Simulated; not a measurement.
# 1T-CrTe2 under 1T-PtSSe, AC: dipole of the cell against applied field, fitted and tested on a withheld row

System: 1T-CrTe2 under 1T-PtSSe, AC, 2 Te, 1 Cr, 1 Se, 1 Pt and 1 S in the cell. Cell as run: a = 3.624, b = 3.624, c = 27.631 Å, angles 90.0, 90.0, 120.0°, 6 atoms. From the study “Stack of 1T-CrTe2 under 1T-PtSSe, shifted by two thirds of the diagonal in a perpendicular field”.

Method: plane-wave DFT, PBE-D4, built-in PAW; response to a field along the normal, atoms held. The program's warnings: xc potential rough in thin density. There is no gap over 0.03 eV, with or without the field. For an open d or f shell that can be the fault of a semilocal functional without a Hubbard term. Spin-orbit coupling is left out, which matters for the bands of elements this heavy.

The table, with one value held back:

```
applied field (V/Å)  dipole of the cell (e·Å)
               -0.3                   -0.2586
               -0.1                   -0.1172
                  0                   -0.0465
                0.1                         ?
                0.5                    0.3111
```

Q: Fit the rows given and predict the dipole of the cell at applied field = 0.1 V/Å.

**Law.** In a weak field the induced dipole is proportional to the field, so the points should lie on a straight line whose intercept is the permanent dipole. In symbols, p = c0 + c1 F, with dipole of the cell in e·Å.

**Fit.** Least squares on 4 rows: the means are 0.025 for F and -0.0278 for the value; the sums about the means are Sxx = 0.3475 and Sxy = 0.24763. So c1 = Sxy/Sxx = 0.712604 and c0 = -0.0278 − c1 × 0.025 = -0.045615.

```
applied field (V/Å)  computed       fit  computed − fit
               -0.3   -0.2586  -0.25940         0.00080
               -0.1   -0.1172  -0.11688        -0.00032
                  0   -0.0465  -0.04562        -0.00088
                0.5    0.3111   0.31069         0.00041
```

The slope, 0.713 e Å²/V, is the response of the cell; times 14.40 eV Å it is a polarisability volume α of 10.3 Å³. Over the cell's area of 11.37 Å², 4πα/A = 11.3 Å, which in a slab model is d (1 − 1/ε).

**Prediction.** At applied field = 0.1 V/Å the law predicts 0.02565 e·Å. The computed value is 0.0243 e·Å, 0.00135 below the prediction. The row lies between fitted rows, so this is an interpolation. The miss is 2.1 times the rms residual of the fit, 0.00065.

Wall times in the study that this comes from, which may hold more runs than are used here (PBE-D4, spin-polarised, CrTe2PtSeS, 6 atoms, k-mesh 18×18×1, cutoff 420 eV), all on 4 threads of Intel Xeon Gold 6455B (Sapphire Rapids), shared host:

| run | runs | wall time |
| --- | --- | --- |
| SCF, bands and DOS | 2 | 47 to 50 s each |
| SCF and bands | 3 | 39 to 41 s each |

[Logs are printed without paths, hosts, clocks, repeated set-up lines and the standing remarks that a program may print on its own settings, such as how far it seeks lower states.]

[Hosts, paths, dates, database ids (printed as entryN), source tags and the programs' standing remarks are cut or masked in the printed files.]

[Maps of the electrostatic potential energy from the program leave out the sawtooth potential of an applied field or a dipole correction, so their vacuum need not be flat; planar profiles and work functions include it.]
